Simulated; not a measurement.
```xyz
2
Lattice="0.000 3.111 3.111 3.111 0.000 3.111 3.111 3.111 0.000" Properties=species:S:1:pos:R:3 pbc="T T T" subject="Lattice dynamics of TiSn (model cell, started as zinc blende)" method="DFT PBEsol, scalar-relativistic, plane waves, PAW" program="unnamed code" settings_of_one_run="cutoff 420 eV, 12×12×12 k-mesh, 4×4×4 q-mesh, Gaussian occupations, smearing width 0.01 eV" cost="4 runs, 7.9 min in all on 4 threads of Arm Neoverse V1, shared host (the runs of this entry)" notes="The structure was built from a prototype and need not be the compound’s stable phase. The program’s warnings: phonon interpolation lacks quadrupole term and vibrations at or below zero. The program warns that the interpolation holds no quadrupole term, so branches close to Γ can be off in this crystal. Spin-orbit coupling is left out, which can matter for the heavy elements here. The starting cell was built on a prototype and not taken from a measurement, so the phase need not exist. These are harmonic frequencies at zero temperature: anharmonic shifts, linewidths and thermal expansion are left out." space_group_after_relaxation_within_0p01_a="F-43m" volume_per_atom="30.1 Å³" gap_on_the_k_mesh="0.197 eV" highest_optical_mode_at_the_zone_centre_no_lo_to_term="215 cm⁻¹" lowest_optical_zone_centre_mode="215 cm⁻¹" lowest_mode_on_the_q_mesh_acoustic_modes_at_gamma_apart="-54.1 cm⁻¹" highest_frequency_on_the_path_or_at_a_solved_wavevector="242 cm⁻¹" imaginary_modes_on_the_4x4x4_q_mesh="yes"
Ti    0.000    0.000    0.000
Sn    1.556    1.556    1.556
```

[Logs are printed without paths, hosts, clocks, repeated set-up lines and the standing remarks that a program may print on its own settings, such as how far it seeks lower states.]

[Hosts, paths, dates, database ids (printed as entryN), source tags and the programs' standing remarks are cut or masked in the printed files.]
